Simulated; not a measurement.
**A defect in a wire: (2,2) C nanotube, NO placed on top of one C**

Aim: how much does this defect scatter, and at which energies?

Program: an electronic-structure code. Level of theory: DFT PBE, plane waves, PAW; relaxation of a wire's period, in the first sound run; inputs show where later runs differ. Results are calculated unless marked as measured.

## 1. The starting structure

The cell holds 8 atoms: 8 C. Its edges and angles: a = 9.512 Å, b = 9.512 Å, c = 2.460 Å, α = 90.0°, β = 90.0°, γ = 90.0°. Vacuum lies along a and b. The structure's axis is c.

## 2. Relaxation of atoms and period

Band widths follow the bond lengths, so the wire is relaxed first. The atoms and the third cell vector are free; the box across stays fixed as vacuum. A Fermi-Dirac smearing is set since the result may be a metal. The pressure printed is a third of the stress's trace over the whole box, vacuum included; only the stress along the axis is relaxed.

Input file input.yaml:

```yaml
crystal:
  lattice:
    - [9.512, 0.0, 0.0]
    - [0.0, 9.512, 0.0]
    - [0.0, 0.0, 2.4595121467]
  atoms:
    - { symbol: C, position: [0.571278403, 0.623457807, 0.0] }
    - { symbol: C, position: [0.642556795, 0.500000012, 0.0] }
    - { symbol: C, position: [0.376542217, 0.571278403, 0.5] }
    - { symbol: C, position: [0.500000012, 0.642556795, 0.5] }
    - { symbol: C, position: [0.500000012, 0.35744323, 0.5] }
    - { symbol: C, position: [0.623457807, 0.428721621, 0.5] }
    - { symbol: C, position: [0.35744323, 0.500000012, 0.0] }
    - { symbol: C, position: [0.428721621, 0.376542217, 0.0] }
kpoints:
  mp_grid: { grid: [1, 1, 33] }
scf:
  occupations: { method: fermi_dirac, width: 0.05 }
hamiltonian:
  xc: pbe
relax:
  cell: { fix: [a, b, alpha, beta, gamma] }
  max_steps: 60
```

Launch:

```
dft run input.yaml --threads 8 --pin off --max-ram 16384MiB --backend cpu --events-out ev --progress --plain --runs-dir out
```

Numbers of over 12 decimals in the logs are rounded to 6 here.

What it wrote:

```text
Engine: dft, aarch64-unknown-linux-gnu
Pseudopotentials: kind: paw
Pseudopotential: C, paw, valence charge 4, recommended cutoff 420 eV (normal), C.paw
Functional definition: PBE
  parameter kappa = 0.804
  parameter beta = 0.066725
  exchange = pbe_x(kappa = kappa, mu = beta*pi^2/3)
  correlation = pbe_c(beta = beta)
Crystal: 8 atoms, lattice volume = 222.532 Å³
Basis set: ecut = 420 eV, 4313 PW (Γ), exchange–correlation on 128×128×36 points (8 copies of the dense FFT grid, shifted against one another)
Bands: 24, of which v1, the nominal top of the filled ones, is band 16 counted from 1 (15 counted from 0)
Symmetry: 8 space group operations
Space group: P42/m (ITA 84), of the structure as read, at distance tolerance 6.1e-5 Å
k-points: 17 of 33
Non-local potential: C, projectors of the file, l = 0: 2, l = 1: 2, l = 2: 1
PAW form: soft (Blöchl's): semilocal exchange-correlation on the pseudo side does not see the compensation charge
PAW one-centre angular grid: C, 110 points (default); XC on 64 Gauss nodes
Initial density: superposition of atomic densities (neutral atoms: chi_scale 0, normalization atom), corrected by the library's trained network
Initial wavefunctions: pseudopotential atomic-orbital guess
Functional: x = pbe(κ = 0.804, μ = 0.219515), c = pbe(β = 0.066725)
SCF iter   1: F=—  HF=-1997.910842 eV  |F-HF|=—  |Δ(HF+E_count)|=         —  Δρ=7.48e-3  dr2=6.67e-2  ethr=1.77e-3  ⟨swp⟩=8.4  Hψ=2596  notcnv=0  defer=2
preconditioner: auto → LDOS  [metal: Δε(μ)=0.048 eV  Ē_g=13.894 eV  σ=0.050 eV  W_gap=0.23  n_scr=24 (ndim 8)  ℏωp=14.1 eV  f_vac=0.648  D(μ)=4.13/eV (n_scr^D=20)  β→1.0]
SCF iter   2: F=—  HF=-1997.931699 eV  |F-HF|=—  |Δ(HF+E_count)|=   2.09e-2  Δρ=1.84e-3  dr2=6.65e-3  ethr=2.08e-4  ⟨swp⟩=3.9  Hψ=984  notcnv=0  defer=43
SCF iter   3: F=—  HF=-1997.931914 eV  |F-HF|=—  |Δ(HF+E_count)|=   2.15e-4  Δρ=9.83e-4  dr2=4.31e-3  ethr=2.08e-5  ⟨swp⟩=2.3  Hψ=732  notcnv=0  defer=43
SCF iter   4: F=—  HF=-1997.931033 eV  |F-HF|=—  |Δ(HF+E_count)|=   8.82e-4  Δρ=3.49e-4  dr2=3.02e-4  ethr=1.35e-5  ⟨swp⟩=2.2  Hψ=597  notcnv=0  defer=43
SCF iter   5: F=—  HF=-1997.931029 eV  |F-HF|=—  |Δ(HF+E_count)|=   3.81e-6  Δρ=1.18e-4  dr2=5.83e-5  ethr=9.45e-7  ⟨swp⟩=2.5  Hψ=656  notcnv=0  defer=43
SCF iter   6: F=—  HF=-1997.931209 eV  |F-HF|=—  |Δ(HF+E_count)|=   1.80e-4  Δρ=2.31e-5  dr2=2.00e-6  ethr=1.82e-7  ⟨swp⟩=2.4  Hψ=643  notcnv=0  defer=43
SCF iter   7: F=-1997.931209 eV  HF=-1997.931209 eV  |F-HF|=3.83e-8  |Δ(HF+E_count)|=   1.43e-7  Δρ=3.45e-6  dr2=4.25e-8  ethr=3.13e-10  ⟨swp⟩=4.1  Hψ=1906  notcnv=0
SCF 1 converged in 7 iterations: F = -1997.931209 eV  dr2 = 4.25e-8
  greatest PAW one-centre occupation: 0.686 electrons in one spin orbital (limit 2), on the C atom at site 6 (counted from 0), in its partial waves of l = 0
relax step   1: F+E_penalty+E_count = -1997.93120887 eV  Δ(F+E_penalty+E_count) = +0.000e0 eV  max|allowed force component| = 2.184e0 eV/Å  Δτ_max = 0.0000 Å  P = +11.259 GPa  Ω = 222.532 Å³  fix = [a, b, alpha, beta, gamma]  reactions: a +8.410, b +8.410 GPa  (7 SCF iters, dr2 threshold 1.00e-7 eV, accepted)
Crystal: 8 atoms, lattice volume = 228.277 Å³
Basis set: ecut = 420 eV, 4441 PW (Γ), exchange–correlation on 128×128×36 points (8 copies of the dense FFT grid, shifted against one another)
Initial density: handed on by an earlier stage of this run
Initial wavefunctions: those handed on with the density
iter 1 solved again at ethr=1.44e-3 eV; its pass at ethr=3.10e-3 eV (dr2=4.61e-1 eV) is discarded
SCF iter   1: F=—  HF=-1998.874473 eV  |F-HF|=—  |Δ(HF+E_count)|=         —  Δρ=1.24e-2  dr2=4.40e-1  ethr=1.44e-3  ⟨swp⟩=1.2  Hψ=2217  notcnv=0
preconditioner: auto → LDOS  [metal: Δε(μ)=0.015 eV  Ē_g=13.067 eV  σ=0.050 eV  W_gap=0.07  n_scr=24 (ndim 8)  ℏωp=13.9 eV  f_vac=0.646  D(μ)=3.65/eV (n_scr^D=20)  β→1.0]
SCF iter   2: F=—  HF=-1998.802491 eV  |F-HF|=—  |Δ(HF+E_count)|=   7.20e-2  Δρ=8.65e-3  dr2=1.99e-1  ethr=1.38e-3  ⟨swp⟩=2.9  Hψ=801  notcnv=0
SCF iter   3: F=—  HF=-1998.761349 eV  |F-HF|=—  |Δ(HF+E_count)|=   4.11e-2  Δρ=1.80e-3  dr2=1.38e-2  ethr=6.22e-4  ⟨swp⟩=2.5  Hψ=791  notcnv=0  defer=24
SCF iter   4: F=—  HF=-1998.759849 eV  |F-HF|=—  |Δ(HF+E_count)|=   1.50e-3  Δρ=4.96e-4  dr2=1.28e-3  ethr=4.31e-5  ⟨swp⟩=2.1  Hψ=704  notcnv=0  defer=24
SCF iter   5: F=—  HF=-1998.759589 eV  |F-HF|=—  |Δ(HF+E_count)|=   2.60e-4  Δρ=1.01e-4  dr2=4.99e-5  ethr=4.00e-6  ⟨swp⟩=2.2  Hψ=741  notcnv=0  defer=24
SCF iter   6: F=—  HF=-1998.759751 eV  |F-HF|=—  |Δ(HF+E_count)|=   1.62e-4  Δρ=2.24e-5  dr2=1.73e-6  ethr=1.56e-7  ⟨swp⟩=2.2  Hψ=663  notcnv=0  defer=24
SCF iter   7: F=-1998.759752 eV  HF=-1998.759751 eV  |F-HF|=1.27e-7  |Δ(HF+E_count)|=   5.44e-7  Δρ=4.95e-6  dr2=2.55e-8  ethr=2.50e-9  ⟨swp⟩=5.0  Hψ=1521  notcnv=0
SCF 2 converged in 7 iterations: F = -1998.759752 eV  dr2 = 2.55e-8
  greatest PAW one-centre occupation: 0.670 electrons in one spin orbital (limit 2), on the C atom at site 7 (counted from 0), in its partial waves of l = 0
relax step   2: F+E_penalty+E_count = -1998.75975160 eV  Δ(F+E_penalty+E_count) = -8.285e-1 eV  max|allowed force component| = 8.440e-1 eV/Å  Δτ_max = 0.0356 Å  P = +4.146 GPa  Ω = 228.277 Å³  energy of the carried Pulay correction = -5.774e-3 eV  fix = [a, b, alpha, beta, gamma]  reactions: a +2.988, b +2.988 GPa  (7 SCF iters, dr2 threshold 8.00e-7 eV, accepted)
Crystal: 8 atoms, lattice volume = 231.638 Å³
Basis set: ecut = 420 eV, 4537 PW (Γ), exchange–correlation on 128×128×36 points (8 copies of the dense FFT grid, shifted against one another)
iter 1 solved again at ethr=3.68e-4 eV; its pass at ethr=3.10e-3 eV (dr2=1.18e-1 eV) is discarded
SCF iter   1: F=—  HF=-1998.949223 eV  |F-HF|=—  |Δ(HF+E_count)|=         —  Δρ=6.41e-3  dr2=1.14e-1  ethr=3.68e-4  ⟨swp⟩=1.8  Hψ=2060  notcnv=0
preconditioner: auto → LDOS  [metal: Δε(μ)=0.026 eV  Ē_g=12.954 eV  σ=0.050 eV  W_gap=0.13  n_scr=24 (ndim 8)  ℏωp=13.8 eV  f_vac=0.642  D(μ)=4.26/eV (n_scr^D=20)  β→1.0]
SCF iter   2: F=—  HF=-1998.931477 eV  |F-HF|=—  |Δ(HF+E_count)|=   1.77e-2  Δρ=4.67e-3  dr2=5.98e-2  ethr=3.55e-4  ⟨swp⟩=3.2  Hψ=839  notcnv=0
SCF iter   3: F=—  HF=-1998.919716 eV  |F-HF|=—  |Δ(HF+E_count)|=   1.18e-2  Δρ=9.62e-4  dr2=3.87e-3  ethr=1.87e-4  ⟨swp⟩=2.3  Hψ=740  notcnv=0
SCF iter   4: F=—  HF=-1998.919309 eV  |F-HF|=—  |Δ(HF+E_count)|=   4.06e-4  Δρ=2.79e-4  dr2=3.76e-4  ethr=1.21e-5  ⟨swp⟩=2.1  Hψ=759  notcnv=0
SCF iter   5: F=—  HF=-1998.919458 eV  |F-HF|=—  |Δ(HF+E_count)|=   1.49e-4  Δρ=5.97e-5  dr2=2.05e-5  ethr=1.18e-6  ⟨swp⟩=2.2  Hψ=816  notcnv=0  defer=1
[...]
relax step  23: F+E_penalty+E_count = -1998.93606546 eV  Δ(F+E_penalty+E_count) = +1.419e-3 eV  max|allowed force component| = 9.900e-2 eV/Å  Δτ_max = 0.0924 Å  P = -0.453 GPa  Ω = 233.346 Å³  energy of the carried Pulay correction = -1.075e-2 eV  fix = [a, b, alpha, beta, gamma]  (8 SCF iters, dr2 threshold 1.28e-8 eV, rejected (line search))
relax step  24: F+E_penalty+E_count = -1998.93767019 eV  Δ(F+E_penalty+E_count) = -1.859e-4 eV  max|allowed force component| = 5.902e-3 eV/Å  Δτ_max = 0.0170 Å  P = -0.062 GPa  Ω = 233.362 Å³  energy of the carried Pulay correction = -1.076e-2 eV  fix = [a, b, alpha, beta, gamma]  reactions: a -0.082, b -0.082 GPa  (9 SCF iters, accepted)
relax step  25: F+E_penalty+E_count = -1998.93769513 eV  Δ(F+E_penalty+E_count) = -2.494e-5 eV  max|allowed force component| = 5.972e-2 eV/Å  Δτ_max = 0.0796 Å  P = -0.246 GPa  Ω = 233.315 Å³  energy of the carried Pulay correction = -1.072e-2 eV  fix = [a, b, alpha, beta, gamma]  (9 SCF iters, rejected (line search))
relax step  26: F+E_penalty+E_count = -1998.93797623 eV  Δ(F+E_penalty+E_count) = -3.060e-4 eV  max|allowed force component| = 4.632e-3 eV/Å  Δτ_max = 0.0309 Å  P = -0.046 GPa  Ω = 233.331 Å³  energy of the carried Pulay correction = -1.073e-2 eV  fix = [a, b, alpha, beta, gamma]  reactions: a -0.073, b -0.073 GPa  (9 SCF iters, accepted)
relax step  27: F+E_penalty+E_count = -1998.93807989 eV  Δ(F+E_penalty+E_count) = -1.037e-4 eV  max|allowed force component| = 3.278e-2 eV/Å  Δτ_max = 0.0489 Å  P = -0.163 GPa  Ω = 233.352 Å³  energy of the carried Pulay correction = -1.075e-2 eV  fix = [a, b, alpha, beta, gamma]  reactions: a -0.189, b -0.189 GPa  (9 SCF iters, accepted)
relax step  28: F+E_penalty+E_count = -1998.93834062 eV  Δ(F+E_penalty+E_count) = -2.607e-4 eV  max|allowed force component| = 8.778e-3 eV/Å  Δτ_max = 0.0030 Å  P = -0.031 GPa  Ω = 233.279 Å³  energy of the carried Pulay correction = -1.068e-2 eV  fix = [a, b, alpha, beta, gamma]  reactions: a -0.072, b -0.072 GPa  (6 SCF iters, dr2 threshold 6.72e-8 eV, accepted)
relax step  29: F+E_penalty+E_count = -1998.95589935 eV  Δ(F+E_penalty+E_count) = -1.756e-2 eV  max|allowed force component| = 3.770e-3 eV/Å  Δτ_max = 0.0000 Å  P = +0.088 GPa  Ω = 233.279 Å³  fix = [a, b, alpha, beta, gamma]  reactions: a +0.000, b +0.000 GPa  stress off target by 2.65e-1 GPa on what of the cell is left free  SCF on the basis re-selected at this cell (its energy is not comparable with the rows above)  (6 SCF iters)
relax step  30: F+E_penalty+E_count = -1998.95547651 eV  Δ(F+E_penalty+E_count) = +4.228e-4 eV  max|allowed force component| = 1.378e-2 eV/Å  Δτ_max = 0.0062 Å  P = -0.041 GPa  Ω = 233.856 Å³  energy of the carried Pulay correction = -6.434e-4 eV  fix = [a, b, alpha, beta, gamma]  reactions: a +0.010, b +0.010 GPa  (5 SCF iters, dr2 threshold 1.75e-7 eV, accepted)
relax step  31: F+E_penalty+E_count = -1998.95584745 eV  Δ(F+E_penalty+E_count) = -3.709e-4 eV  max|allowed force component| = 7.520e-4 eV/Å  Δτ_max = 0.0061 Å  P = -0.001 GPa  Ω = 233.651 Å³  energy of the carried Pulay correction = -4.137e-4 eV  fix = [a, b, alpha, beta, gamma]  reactions: a -0.001, b -0.001 GPa  (6 SCF iters, dr2 threshold 5.17e-8 eV, accepted)
iter 1 solved again at ethr=1.59e-7 eV; its pass at ethr=3.10e-3 eV (dr2=5.10e-5 eV) is discarded
SCF iter   1: F=—  HF=-1998.956053 eV  |F-HF|=—  |Δ(HF+E_count)|=         —  Δρ=6.30e-6  dr2=1.61e-8  ethr=1.59e-7  ⟨swp⟩=3.8  Hψ=3740  notcnv=0
eigensolver tolerance schedule: the retry pair's looser diagonalisation over-reported the residual by 3156.93 of it (diagonalisation noise at 0.19 of the residual, at the tolerance the schedule requests for it); recorded, not acted on — ethr = c·dr2/N_el stays at c = 1.0e-1
preconditioner: auto → LDOS  [metal: Δε(μ)=0.027 eV  Ē_g=13.027 eV  σ=0.050 eV  W_gap=0.13  n_scr=24 (ndim 8)  ℏωp=13.7 eV  f_vac=0.641  D(μ)=3.46/eV (n_scr^D=20)  β→1.0]
SCF iter   2: F=—  HF=-1998.956156 eV  |F-HF|=—  |Δ(HF+E_count)|=   1.03e-4  Δρ=9.77e-7  dr2=7.46e-10  ethr=5.04e-11  ⟨swp⟩=3.2  Hψ=972  notcnv=0
SCF iter   3: F=—  HF=-1998.956156 eV  |F-HF|=—  |Δ(HF+E_count)|=   2.51e-9  Δρ=2.21e-7  dr2=1.02e-10  ethr=1.00e-12  ⟨swp⟩=5.9  Hψ=1659  notcnv=0
SCF iter   4: F=-1998.956156 eV  HF=-1998.956156 eV  |F-HF|=1.23e-11  |Δ(HF+E_count)|=  5.64e-11  Δρ=8.98e-8  dr2=2.33e-11  ethr=1.00e-12  ⟨swp⟩=5.0  Hψ=1474  notcnv=0
SCF 32 converged in 4 iterations: F = -1998.956156 eV  dr2 = 2.33e-11
relax step  32: F+E_penalty+E_count = -1998.95615568 eV  Δ(F+E_penalty+E_count) = -3.082e-4 eV  max|allowed force component| = 6.513e-4 eV/Å  Δτ_max = 0.0000 Å  P = -0.001 GPa  Ω = 233.651 Å³  fix = [a, b, alpha, beta, gamma]  reactions: a -0.001, b -0.001 GPa  stress off target by 9.01e-5 GPa on what of the cell is left free  SCF on the basis re-selected at this cell (its energy is not comparable with the rows above)  (4 SCF iters)
basis re-selected at this cell: Δ(F+E_penalty+E_count) = -3.082e-4 eV, ΔP = +0.000 GPa vs the last step (what re-selecting the basis moved, of the pressure what is left beyond the Pulay correction that the steps carried, after the strain that the cell walked since its last selection, with what the two solves' SCF thresholds leave and, on support functions, any second-order correction that the steps lacked; it is no m [...]
SCF converged after 4 iterations
Free energy (F): -1998.956156 eV
Harris-Foulkes:  -1998.956156 eV  (|F-HF|=1.23e-11)
Internal energy: -1998.929495 eV  (E = F + TS)
E sigma→0 (E₀):  -1998.942825 eV
Entropy (-TS):   -0.026661 eV (-3.333 meV/atom)
Fermi energy:    -0.938245 eV
--- Per-component energies (eV) ---
  E_band       = -319.328167
  E_kinetic    = 720.558571
  E_local      = -6283.514409  (includes V_loc(G=0)·N_el)
  E_nonlocal   = 216.839896
  E_hartree    = 2775.207747
  E_xc         = -380.330362
  E_vxc        = -470.712134  (∫ρ·V_xc dr)
  E_paw        = -793.540849  (= ΣΔE_a)
  E_vpaw       = -52.915783  (= ΣTr[D̂ρ^β])
  E_aug_tail   = 0.000062  (compensation charges beyond the density's cutoff)
  E_ewald      = 1745.849850
  E_smearing   = -0.026661  (= −TS)
  E_closure    = 0.000000  (closes the sum)
  Σ components = -1998.956156   (vs F -1998.956156, Δ=0.00e0)
--- Forces (eV/Å), atoms counted from 1 ---
  atom   1  C      0.00008290    -0.00065133     0.00000000
  atom   2  C     -0.00030164    -0.00045893     0.00000000
  atom   3  C      0.00065133     0.00008290     0.00000000
  atom   4  C      0.00045893    -0.00030164     0.00000000
  atom   5  C     -0.00045893     0.00030164     0.00000000
  atom   6  C     -0.00065133    -0.00008290     0.00000000
  atom   7  C      0.00030164     0.00045893     0.00000000
  atom   8  C     -0.00008290     0.00065133     0.00000000
  max |Σ_I F_I| component: 6.78e-20 eV/Å
--- Stress (GPa, compression-positive) ---
       -0.001342      -0.000000       0.000000
        0.000000      -0.001342       0.000000
        0.000000       0.000000      -0.000090
  P = ⅓ Tr σ = -0.0009 GPa (-0.009 kbar)
--- Relaxed structure (30 steps of the walk, 26 accepted, 2 SCFs on fresh bases) ---
  F+E_penalty+E_count = -1998.95615568 eV   max|allowed force component| = 6.513e-4 eV/Å   (the final SCF, on the basis selected at the relaxed cell)
  cell:  # Å, volume = 233.6510 Å³
    - [9.512, 0, 0.0]
    - [0, 9.512, 0.0]
    - [0.0, 0.0, 2.582403]
  atoms:
    - { symbol: C, position: [0.620001, 0.586690, 0.0] }
    - { symbol: C, position: [0.636342, 0.442005, 0.0] }
    - { symbol: C, position: [0.413310, 0.620001, 0.5] }
    - { symbol: C, position: [0.557995, 0.636342, 0.5] }
    - { symbol: C, position: [0.442005, 0.363658, 0.5] }
    - { symbol: C, position: [0.586690, 0.379999, 0.5] }
    - { symbol: C, position: [0.363658, 0.557995, 0.0] }
    - { symbol: C, position: [0.379999, 0.413310, 0.0] }
```

Elapsed: 26 s, on 8 threads of Arm Neoverse V1, shared host; peak memory 0.66 GiB; 3.1 min of CPU time.

Step by step (22 of 32):

```tsv
step	energy less that of the first step (eV)	largest force component (eV/Å)	pressure (GPa)	volume (Å³)
1	0.0000	2.1842	11.26	222.53
2	-0.8285	0.8440	4.15	228.28
4	-0.9964	0.1179	-0.14	232.73
5	-0.9963	0.0970	-0.10	234.06
7	-0.9994	0.0229	0.01	233.32
8	-1.0000	0.0106	-0.03	233.34
10	-1.0008	0.0350	0.09	233.18
11	-1.0002	0.1173	-0.47	233.32
13	-1.0021	0.0408	-0.18	233.45
14	-1.0022	0.0794	-0.32	233.44
16	-1.0036	0.0049	-0.03	233.36
17	-1.0045	0.0461	-0.18	233.32
19	-1.0052	0.0388	0.02	233.40
20	-1.0058	0.0540	-0.24	233.34
22	-1.0063	0.0143	-0.07	233.36
23	-1.0049	0.0990	-0.45	233.35
25	-1.0065	0.0597	-0.25	233.32
26	-1.0068	0.0046	-0.05	233.33
28	-1.0071	0.0088	-0.03	233.28
29*	-1.0247	0.0038	0.09	233.28
31	-1.0246	0.0008	0.00	233.65
32*	-1.0249	0.0007	0.00	233.65
```

Relaxation steps marked * repeat the geometry before them on a plane-wave basis chosen anew for their cell, so energy and pressure can jump there. Other such steps can lie between the rows shown. Relaxation steps 9, 11, 23, 25 were tried and not accepted.

The run keeps the 8 symmetry operations that it works with, so distortions that break them were not tested.

```tsv
cell as run	before	after	change
c (Å)	2.460	2.582	+5.0 %
```

The atoms that moved most (Å, along periodic axes as changes of fractional coordinates times the final cell, across vacuum about the mean position):

```tsv
atom	dx	dy	dz	length
C3	0.350	0.463	0.000	0.581
C1	0.463	-0.350	0.000	0.581
C8	-0.463	0.350	0.000	0.581
C6	-0.350	-0.463	0.000	0.581
C4	0.552	-0.059	0.000	0.555
C7	0.059	0.552	0.000	0.555
C2	-0.059	-0.552	0.000	0.555
C5	-0.552	0.059	0.000	0.555
```

Final coordinates:

```cif
data_structure
_symmetry_space_group_name_H-M 'P 1'
_symmetry_Int_Tables_number 1
_cell_length_a 9.5120
_cell_length_b 9.5120
_cell_length_c 2.5824
_cell_angle_alpha 90.000
_cell_angle_beta 90.000
_cell_angle_gamma 90.000
_cell_volume 233.65
loop_
_atom_site_label
_atom_site_type_symbol
_atom_site_fract_x
_atom_site_fract_y
_atom_site_fract_z
_atom_site_occupancy
C1 C 0.62000 0.58669 0.00000 1
C2 C 0.63634 0.44200 0.00000 1
C3 C 0.41331 0.62000 0.50000 1
C4 C 0.55800 0.63634 0.50000 1
C5 C 0.44200 0.36366 0.50000 1
C6 C 0.58669 0.38000 0.50000 1
C7 C 0.36366 0.55800 0.00000 1
C8 C 0.38000 0.41331 0.00000 1
```

This step gave:

```yaml
energy_at_zero_smearing: -1998.9428 eV
cell_length_along_the_wire: 2.582 Å
```

The cell's length comes to 2.582 Å with spin left out.

(Part 1 of 5 ends here.)

[Logs are printed without paths, hosts, clocks, repeated set-up lines and the standing remarks that a program may print on its own settings, such as how far it seeks lower states.]

[Hosts, paths, dates, database ids (printed as entryN), source tags and the programs' standing remarks are cut or masked in the printed files.]
